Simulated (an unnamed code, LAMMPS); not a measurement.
# Structural relaxation of amorphous ZrO2 at 5.36 g/cm^3 (84 atoms), part 4 of 4

Aim: bring amorphous ZrO2 at 5.36 g/cm^3 (84 atoms) to a nearby minimum of the energy and see what moves.

unnamed code; Kohn-Sham DFT, PBE, PAW (set soft_2), plane waves.

The cell: 28 Zr and 56 O. The quench rate of 50 K/ps is many orders above laboratory rates. The network of bonds at the start is that of the classical potential that made the cell. Only the Γ point is sampled in the main run, in a cell whose shortest periodic width is 10 Å.

So far. Step 4 (Relaxation): The relaxation changed the energy by -28.8 meV/atom, and atoms moved by 0.18 Å r.m.s., 0.55 Å at most. Step 7 (K-mesh 2×2×2): Forces differ from those of the single point at the relaxed geometry by 17 meV/Å r.m.s.; the energy by -1.3 meV/atom and the gap by -0.027 eV. It took 1.7 min and 9 cycles; the reference's time can't be set against it, since the two runs asked for unlike analyses.

## 8. Functional HSE06

HSE06 mixes in a quarter of exact exchange at short range, which counters self-interaction, at a higher cost.

This step: Kohn-Sham DFT, HSE06, PAW (set soft_2), plane waves (unnamed code).

input.yaml

```yaml
crystal:
  lattice:
    - [10.2271, 0.0, 0.0]
    - [0.0, 10.2271, 0.0]
    - [0.0, 0.0, 10.2271]
  atoms:
    [... the 84 atom lines of step 6 ...]
kpoints:
  mp_grid: { grid: [1, 1, 1] }
hamiltonian:
  xc: hse06
scf:
  occupations: { method: fermi_dirac, width: 0.025 }
output:
  forces: true
  stress: true
  populations: true
  dos:
    method: { smearing: { sigma: 0.08 } }
    de: 0.05
    projected: { site_lists: { O: [O], Zr: [Zr] } }
  eigenvalues: true
```

Started as:

```
dft run input.yaml --threads 4 --pin off --max-ram 8192MiB --backend cpu --events-out ev --progress --plain --runs-dir out
```

Numbers of over 12 decimals in the logs are rounded to 6 here.

Output:

```text
Warning: output.stress: scf.convergence.dr2_threshold = 1e-7 eV (the SCF's general default) is looser than the 1.6e-9 eV advised for a printed stress (1e-10 eV for each atom of the cell: 84, of which 16 are counted). What an SCF threshold leaves in a stress goes as its square root, and in the free energy as the threshold itself, and one threshold admits the most on a small cell: [...]
Warning: output.stress: scf.exx.energy_threshold = 1e-6 eV is looser than the 1.6e-7 eV advised for a stress under a hybrid functional (1e-8 eV for each atom of the cell: 84, of which 16 are counted). Every SCF of the exchange loop can meet its threshold on dr2 while the loop round them stops early: [...]
exact exchange: scf.exx.singularity resolves to wigner_seitz, which cuts the screened interaction at the faces of the exchange supercell's Wigner-Seitz cell, so that each pair interacts once, at the shortest of its separations (the periodic images that this leaves out come, [...]
[...]
Crystal: 84 atoms, lattice volume = 1069.689 Å³
Basis set: ecut = 420 eV, 20863 PW (Γ), exchange–correlation on 144×144×144 points (8 copies of the dense FFT grid, shifted against one another)
Bands: 420, of which v1, the nominal top of the filled ones, is band 336 counted from 1 (335 counted from 0)
Symmetry: 1 space group operations
[...]
k-points: 1
[...]
SCF iter   1: F=—  HF=-149059.565300 eV  |F-HF|=—  |Δ(HF+E_count)|=         —  Δρ=4.27e-3  dr2=2.11e-1  ethr=1.77e-3  ⟨swp⟩=6.0  Hψ=1863  notcnv=0
[...]
SCF iter   4: F=—  HF=-149059.566035 eV  |F-HF|=—  |Δ(HF+E_count)|=   3.04e-3  Δρ=7.61e-4  dr2=6.34e-3  ethr=2.30e-6  ⟨swp⟩=6.0  Hψ=1016  notcnv=0
SCF iter   5: F=-149059.565727 eV  HF=-149059.565683 eV  |F-HF|=4.34e-5  |Δ(HF+E_count)|=   3.52e-4  Δρ=2.03e-4  dr2=2.47e-4  ethr=9.44e-7  ⟨swp⟩=4.0  Hψ=948  notcnv=0
SCF 1 stopped early in 5 iterations: F = -149059.565727 eV  dr2 = 2.47e-4
[...]
Exchange kernel: α = 0.2500, screened, ω = 0.2079 Å⁻¹, Wigner–Seitz truncation, v(0) = 916.5182 eV·Å³, q-mesh 1×1×1, nearest image of the exchange supercell L = 10.23 Å, pair-density grid 50×50×50, without the augmentation charges, whose exchange is taken in its separable form (sized by the pseudopotential files, [...]
Frozen-core exchange: fock
SCF iter   1: F=—  HF=-149118.674665 eV  |F-HF|=—  |Δ(HF+E_count)|=         —  Δρ=1.38e-2  dr2=3.40e0  ethr=3.68e-7  ⟨swp⟩=8.0  Hψ=2391  notcnv=0
[...]
SCF iter   7: F=—  HF=-149117.968362 eV  |F-HF|=—  |Δ(HF+E_count)|=   5.88e-3  Δρ=2.76e-4  dr2=8.58e-4  ethr=6.37e-8  ⟨swp⟩=4.0  Hψ=1325  notcnv=0
SCF iter   8: F=-149117.968078 eV  HF=-149117.968144 eV  |F-HF|=6.60e-5  |Δ(HF+E_count)|=   2.18e-4  Δρ=6.98e-5  dr2=8.25e-5  ethr=6.37e-8  ⟨swp⟩=4.0  Hψ=967  notcnv=0
SCF 2 stopped early in 8 iterations: F = -149117.968078 eV  dr2 = 8.25e-5
  Residual-converged pass: ⟨swp⟩=4.0  Hψ=1271  notcnv=0  max |occ|·‖R‖ = 5.2e-6 eV (tolerance 6.7e-6 eV)  dr2=8.32e-5  dr2_onsite=3.01e-6  max |Δocc| = 0.0e0
[...]
hybrid outer 1: dexx = +4.613e-1 eV, tail = 4.10e-4 eV
[...]
Frozen-core exchange: fock
SCF iter   1: F=—  HF=-149117.965414 eV  |F-HF|=—  |Δ(HF+E_count)|=         —  Δρ=5.13e-5  dr2=1.64e-5  ethr=3.05e-7  ⟨swp⟩=9.0  Hψ=1223  notcnv=0
[...]
SCF iter   6: F=—  HF=-149117.965425 eV  |F-HF|=—  |Δ(HF+E_count)|=   1.98e-7  Δρ=1.43e-6  dr2=1.26e-8  ethr=3.99e-12 (applied; sched 1.74e-12)  ⟨swp⟩=8.0  Hψ=1370  notcnv=0
SCF iter   7: F=-149117.965425 eV  HF=-149117.965425 eV  |F-HF|=1.05e-9  |Δ(HF+E_count)|=   2.65e-9  Δρ=4.09e-7  dr2=2.49e-9  ethr=7.17e-12 (applied; sched 1.65e-12)  ⟨swp⟩=2.0  Hψ=756  notcnv=0
SCF 3 converged in 7 iterations: F = -149117.965425 eV  dr2 = 2.49e-9
[...]
hybrid outer 2: dexx = +1.163e-5 eV, tail = 4.11e-8 eV, Δε = 3.51e-3 eV (about 3.80e-5 eV left of the loop's levels), ΔF = 4.43e-3 eV/Å (tail 2.60e-4)
hybrid SCF converged: 2 outer / 15 inner (+5 warm-up), last move |dexx| = 1.16e-5 eV, tail = 4.11e-8 eV
Stability not checked: this state was not tested for a lower state beside it, because the functional holds exact exchange (a hybrid, or Hartree-Fock), whose exchange loop this test does not read (fock_operator; see scf.lower_state_search)
Free energy (F): -149117.965425 eV
Frozen-core exchange: fock
[...]
Internal energy: -149117.965425 eV  (E = F + TS)
E sigma→0 (E₀):  -149117.965425 eV
Fermi energy:    10.791288 eV
[...]
Σ components = -149117.965425   (vs F -149117.965425, Δ=0.00e0)
--- Forces (eV/Å), atoms counted from 1 ---
  atom   1  Zr     0.08393479     0.08434157    -0.03681405
  atom   2  Zr     0.11265847    -0.08979512    -0.01376482
  atom   3  Zr    -0.10079260     0.00244954     0.03101524
  atom   4  Zr    -0.01577494    -0.09001328     0.19365305
[...]
atom  84  O     -0.12181758    -0.14312485    -0.00384331
  max |Σ_I F_I| component: 9.51e-5 eV/Å
--- Stress (GPa, compression-positive) ---
       -4.677842      -0.037886       1.129545
       -0.037886      -3.690538       0.473973
        1.129545       0.473973      -3.282493
  P = ⅓ Tr σ = -3.8836 GPa (-38.836 kbar)
--- Band table (eV) ---
[...]
--- Löwdin populations: 84 sites ---
  site symbol       q [e]
     0     Zr     10.4085
     1     Zr     10.4945
     2     Zr     10.3847
[...]
83      O      6.7694
  spilling = 0.004941 (of n_electrons = 672.000000)
```

Wall time 3.1 min (4 threads of AMD EPYC 9R14 (Zen 4), shared host); peak memory 3.8 GiB; 12 min of CPU time.

The program notes that the exchange threshold is loose for the stress and the SCF threshold is loose for the stress.

Geometry and reference: those of the single point at the relaxed geometry.

Forces differ from those of the single point at the relaxed geometry by 115 meV/Å r.m.s.; the pressure by -5.5 GPa and the gap by +1.5 eV. It took 3.1 min and 20 cycles; the reference's time can't be set against it, since the two runs asked for unlike analyses.

Read from the output:

```
free energy                                      : -149117.9654 eV
free energy per atom                             : -1775.2139 eV/atom
SCF cycles                                       : 20
pressure                                         : -3.884 GPa
r.m.s. force component                           : 0.1147 eV/Å
longest force                                    : 0.3811 eV/Å
Fermi energy                                     : 10.79 eV
gap (highest filled to lowest empty level) : 4.924 eV
spilling of the projection                       : 0.004941
```

Length of the force by element and coordination:

```
element  coordination  atoms  mean length of the force (eV/Å)  spread   least   most
      O           all     56                            0.173  0.0734  0.0165  0.340
      O             2      2                            0.216   0.106   0.110  0.322
      O             3     40                            0.186  0.0689   0.067  0.340
      O             4     14                            0.130  0.0613  0.0165  0.243
     Zr           all     28                            0.200  0.0853  0.0805  0.381
     Zr             5      1                            0.228       0   0.228  0.228
     Zr             6     14                            0.206   0.100  0.0805  0.381
     Zr             7     13                            0.192  0.0682   0.101  0.317
```

Löwdin charges by element and coordination (they lack the spilled electrons, 0.040 e an atom on average):

| element | coordination | atoms | mean charge (e) | spread | least | most |
| --- | --- | --- | --- | --- | --- | --- |
| O | all | 56 | -0.739 | 0.0319 | -0.819 | -0.667 |
| O | 2 | 2 | -0.671 | 0.0023 | -0.673 | -0.668 |
| O | 3 | 40 | -0.737 | 0.0277 | -0.794 | -0.667 |
| O | 4 | 14 | -0.756 | 0.0301 | -0.819 | -0.702 |
| Zr | all | 28 | 1.60 | 0.0333 | 1.51 | 1.65 |
| Zr | 5 | 1 | 1.64 | 0 | 1.64 | 1.64 |
| Zr | 6 | 14 | 1.60 | 0.0331 | 1.51 | 1.65 |
| Zr | 7 | 13 | 1.59 | 0.0321 | 1.53 | 1.65 |

Density of states as counts of states in windows of 1 eV (from the Fermi level), total and the larger projections:

| from (eV) | to (eV) | total | O p | Zr d |
| --- | --- | --- | --- | --- |
| -14 | -8 | 0.0 | 0.0 | 0.0 |
| -8 | -7 | 37.8 | 26.5 | 9.3 |
| -7 | -6 | 66.6 | 48.7 | 14.9 |
| -6 | -5 | 64.6 | 51.3 | 10.1 |
| -5 | -4 | 73.5 | 63.1 | 7.4 |
| -4 | -3 | 72.8 | 66.5 | 4.1 |
| -3 | -2 | 20.7 | 19.4 | 0.8 |
| -2 | 2 | 0.0 | 0.0 | 0.0 |
| 2 | 3 | 16.0 | 1.5 | 13.6 |
| 3 | 4 | 53.3 | 5.1 | 44.6 |
| 4 | 5 | 59.9 | 7.5 | 47.5 |

Between -26 and -14 eV lie 112 more states.

The stored curve holds about 448 of the 672 electrons; the rest, give or take the few that broadening carries across the Fermi level, lie in deeper levels below its range.

The levels nearest the highest filled one (over half full), pooled over k-points and spins:

```
level less the highest filled one (eV)  occupation
                                -0.350           2
                                -0.256           2
                                -0.232           2
                                -0.122           2
                               -0.0426           2
                                     0           2
                                  4.92           0
                                  5.04           0
                                  5.13           0
                                  5.18           0
                                  5.25           0
                                  5.34           0
```

## 9. Functional r2SCAN (500 eV)

The meta-GGA r2SCAN uses the kinetic energy density as well as the density and its gradient. Besides, the cutoff goes from 420 to 500 eV.

This step: Kohn-Sham DFT, r2SCAN, PAW (set soft_2), plane waves (unnamed code).

Edit input.yaml of step 8 so:

```diff
@@ -10,3 +10,3 @@
 hamiltonian:
-  xc: hse06
+  xc: r2scan
 scf:
```

Output:

```text
[...]
Crystal: 84 atoms, lattice volume = 1069.689 Å³
Basis set: ecut = 500 eV, 27201 PW (Γ), exchange–correlation on 300×300×300 points (64 copies of the dense FFT grid, shifted against one another)
Bands: 420, of which v1, the nominal top of the filled ones, is band 336 counted from 1 (335 counted from 0)
Symmetry: 1 space group operations
[...]
k-points: 1
[...]
SCF iter   1: F=—  HF=-149453.846306 eV  |F-HF|=—  |Δ(HF+E_count)|=         —  Δρ=1.51e-2  dr2=3.16e0  dr2_τ=5.12e0  ethr=1.77e-3  ⟨swp⟩=6.0  Hψ=1418  notcnv=0  defer=49
[...]
SCF iter   9: F=—  HF=-149455.069470 eV  |F-HF|=—  |Δ(HF+E_count)|=   1.98e-7  Δρ=3.25e-6  dr2=1.28e-7  dr2_τ=1.30e-8  ethr=3.26e-10  ⟨swp⟩=2.0  Hψ=569  notcnv=0  defer=75
SCF iter  10: F=-149455.069470 eV  HF=-149455.069470 eV  |F-HF|=5.98e-8  |Δ(HF+E_count)|=   7.27e-8  Δρ=3.03e-6  dr2=8.81e-8  dr2_τ=1.15e-8  ethr=1.49e-11  ⟨swp⟩=13.0  Hψ=1934  notcnv=0
SCF 1 converged in 10 iterations: F = -149455.069470 eV  dr2 = 8.81e-8
[...]
SCF converged after 10 iterations
Free energy (F): -149455.069470 eV
[...]
Internal energy: -149455.069470 eV  (E = F + TS)
E sigma→0 (E₀):  -149455.069470 eV
Fermi energy:    10.959458 eV
[...]
Σ components = -149455.069470   (vs F -149455.069470, Δ=0.00e0)
--- Forces (eV/Å), atoms counted from 1 ---
  atom   1  Zr     0.02133723     0.01665547    -0.02728396
  atom   2  Zr     0.02025975    -0.01257243     0.01426309
  atom   3  Zr    -0.01937110     0.00034158     0.00066858
  atom   4  Zr     0.00482018    -0.02983873     0.03551584
[...]
atom  84  O     -0.01134893    -0.05523931    -0.00675429
  max |Σ_I F_I| component: 9.26e-5 eV/Å
--- Stress (GPa, compression-positive) ---
       -2.485916      -0.155173       1.155636
       -0.155173      -1.463007       0.540274
        1.155635       0.540274      -1.098404
  P = ⅓ Tr σ = -1.6824 GPa (-16.824 kbar)
--- Band table (eV) ---
[...]
--- Löwdin populations: 84 sites ---
  site symbol       q [e]
     0     Zr     10.4694
     1     Zr     10.5527
     2     Zr     10.4470
[...]
83      O      6.7458
  spilling = 0.004499 (of n_electrons = 672.000000)
```

Run time: 24 s. Hardware: 4 threads; peak memory 3 GiB; 91 s of CPU time.

Geometry and reference: those of the single point at the relaxed geometry.

Forces differ from those of the single point at the relaxed geometry by 39 meV/Å r.m.s.; the pressure by -3.3 GPa and the gap by +0.45 eV. It took 24 s and 10 cycles; the reference's time can't be set against it, since the two runs asked for unlike analyses.

## 10. Functional PBEsol

PBEsol restores the gradient expansion of exchange for slowly varying densities and usually gives shorter bonds in solids than PBE.

This step: Kohn-Sham DFT, PBEsol, PAW (set soft_2), plane waves (unnamed code).

Edit input.yaml of step 9 so:

```diff
@@ -10,3 +10,3 @@
 hamiltonian:
-  xc: r2scan
+  xc: pbesol
 scf:
```

Output:

```text
[...]
Crystal: 84 atoms, lattice volume = 1069.689 Å³
Basis set: ecut = 420 eV, 20863 PW (Γ), exchange–correlation on 144×144×144 points (8 copies of the dense FFT grid, shifted against one another)
Bands: 420, of which v1, the nominal top of the filled ones, is band 336 counted from 1 (335 counted from 0)
Symmetry: 1 space group operations
[...]
k-points: 1
[...]
SCF iter   1: F=—  HF=-147147.012887 eV  |F-HF|=—  |Δ(HF+E_count)|=         —  Δρ=1.65e-2  dr2=2.51e0  ethr=1.77e-3  ⟨swp⟩=5.0  Hψ=1557  notcnv=0  defer=49
[...]
SCF iter   9: F=—  HF=-147146.440007 eV  |F-HF|=—  |Δ(HF+E_count)|=   1.58e-6  Δρ=4.67e-6  dr2=2.65e-7  ethr=2.42e-10  ⟨swp⟩=2.0  Hψ=523  notcnv=0  defer=75
SCF iter  10: F=-147146.440007 eV  HF=-147146.440007 eV  |F-HF|=2.27e-8  |Δ(HF+E_count)|=   1.28e-7  Δρ=2.85e-6  dr2=8.51e-8  ethr=1.49e-11  ⟨swp⟩=13.0  Hψ=1896  notcnv=0
SCF 1 converged in 10 iterations: F = -147146.440007 eV  dr2 = 8.51e-8
[...]
SCF converged after 10 iterations
Free energy (F): -147146.440007 eV
[...]
Internal energy: -147146.440007 eV  (E = F + TS)
E sigma→0 (E₀):  -147146.440007 eV
Fermi energy:    10.876129 eV
[...]
Σ components = -147146.440007   (vs F -147146.440007, Δ=0.00e0)
--- Forces (eV/Å), atoms counted from 1 ---
  atom   1  Zr     0.01337081     0.00084076    -0.03461010
  atom   2  Zr     0.07356313    -0.00397532    -0.02890223
  atom   3  Zr     0.02146629    -0.01630311     0.04294497
  atom   4  Zr    -0.05958172    -0.05625268     0.12304403
[...]
atom  84  O     -0.06506731    -0.05672732     0.02591410
  max |Σ_I F_I| component: 1.26e-4 eV/Å
--- Stress (GPa, compression-positive) ---
       -4.942295      -0.025062       1.088385
       -0.025062      -4.081043       0.476018
        1.088385       0.476018      -3.760870
  P = ⅓ Tr σ = -4.2614 GPa (-42.614 kbar)
--- Band table (eV) ---
[...]
--- Löwdin populations: 84 sites ---
  site symbol       q [e]
     0     Zr     10.5985
     1     Zr     10.6789
     2     Zr     10.5729
[...]
83      O      6.6827
  spilling = 0.004497 (of n_electrons = 672.000000)
```

Wall time 11 s (4 threads); peak memory 1.6 GiB; 41 s of CPU time.

Geometry and reference: those of the single point at the relaxed geometry.

Forces differ from those of the single point at the relaxed geometry by 53 meV/Å r.m.s.; the pressure by -5.9 GPa and the gap by -0.057 eV.

## 11. The ladder side by side

Each row is set against the single point at the relaxed geometry (Kohn-Sham DFT, PBE, PAW (set soft_2), plane waves; r.m.s. force component 0.00698 eV/Å). Energies are set beside the reference only for runs with its functional, potentials and electron count. Times are for 4 threads of AMD EPYC 9R14 (Zen 4), shared host. The reference's time includes grids, which some other runs skip.

```csv
run,"Δ force, r.m.s. (meV/Å)",Δ energy (meV/atom),Δ pressure (GPa),Δ gap (eV),cycles,time,host memory (GiB)
reference,-,-,-,-,9,12 s,1.6
k-mesh 2×2×2,16.7,-1.34,-0.0063,-0.0269,9,1.7 min,5.9
functional HSE06,115,-,-5.48,1.50,20,3.1 min,3.8
functional r2SCAN (500 eV),39.4,-,-3.28,0.448,10,24 s,3.0
functional PBEsol,53.1,-,-5.86,-0.0572,10,11 s,1.6
```

## 12. Outcome

```yaml
energy_change_in_the_relaxation: -28.78 meV/atom
r_m_s_displacement: 0.182 Å
largest_displacement: 0.546 Å
free_energy_per_atom: -1774.5184 eV/atom
pressure: 1.596 GPa
r_m_s_force_component: 0.00698 eV/Å
spacing_of_highest_filled_and_lowest_empty_level: 3.427 eV
wall_time_of_the_7_dft_runs: 6.6 min
```

In words: Relaxation lowers the energy by 28.8 meV/atom and moves atoms by 0.18 Å r.m.s.; the r.m.s. force component goes from 0.48 to 0.0070 eV/Å. By the final cutoffs 2 of 179 bonded pairs parted and 3 joined. First to last step the energy falls by 2.418 eV; the largest move, 0.55 Å, is that of O52. The O-Zr bonds go from 2.157 Å (spread 0.104) to 2.160 Å (spread 0.134), and their number from 179 to 180. With the cutoffs above, 71 % of O atoms have 3 and 50 % of Zr atoms have 6 bonded neighbours. Filled and empty levels are parted by 3.43 eV (at Γ alone); a semilocal functional tends to put such gaps too low. In a disordered cell it changes from sample to sample, and tail or defect levels can set it.

Among the changes of functional, dispersion, potentials or spin set against this reference, functional HSE06 moves the forces most, by 115 meV/Å r.m.s. The gap changes by +1.50 eV with HSE06.

What to keep in mind: The network of bonds at the start is that of the classical potential that made the cell; in DFT 2 of its 179 bonded pairs passed out of the cutoffs and 3 came within them. The pressure of 1.6 GPa shows the cell to be compressed for this functional.

[Logs are printed without paths, hosts, clocks, repeated set-up lines and the standing remarks that a program may print on its own settings, such as how far it seeks lower states.]

[Hosts, paths, dates, database ids (printed as entryN), source tags and the programs' standing remarks are cut or masked in the printed files.]
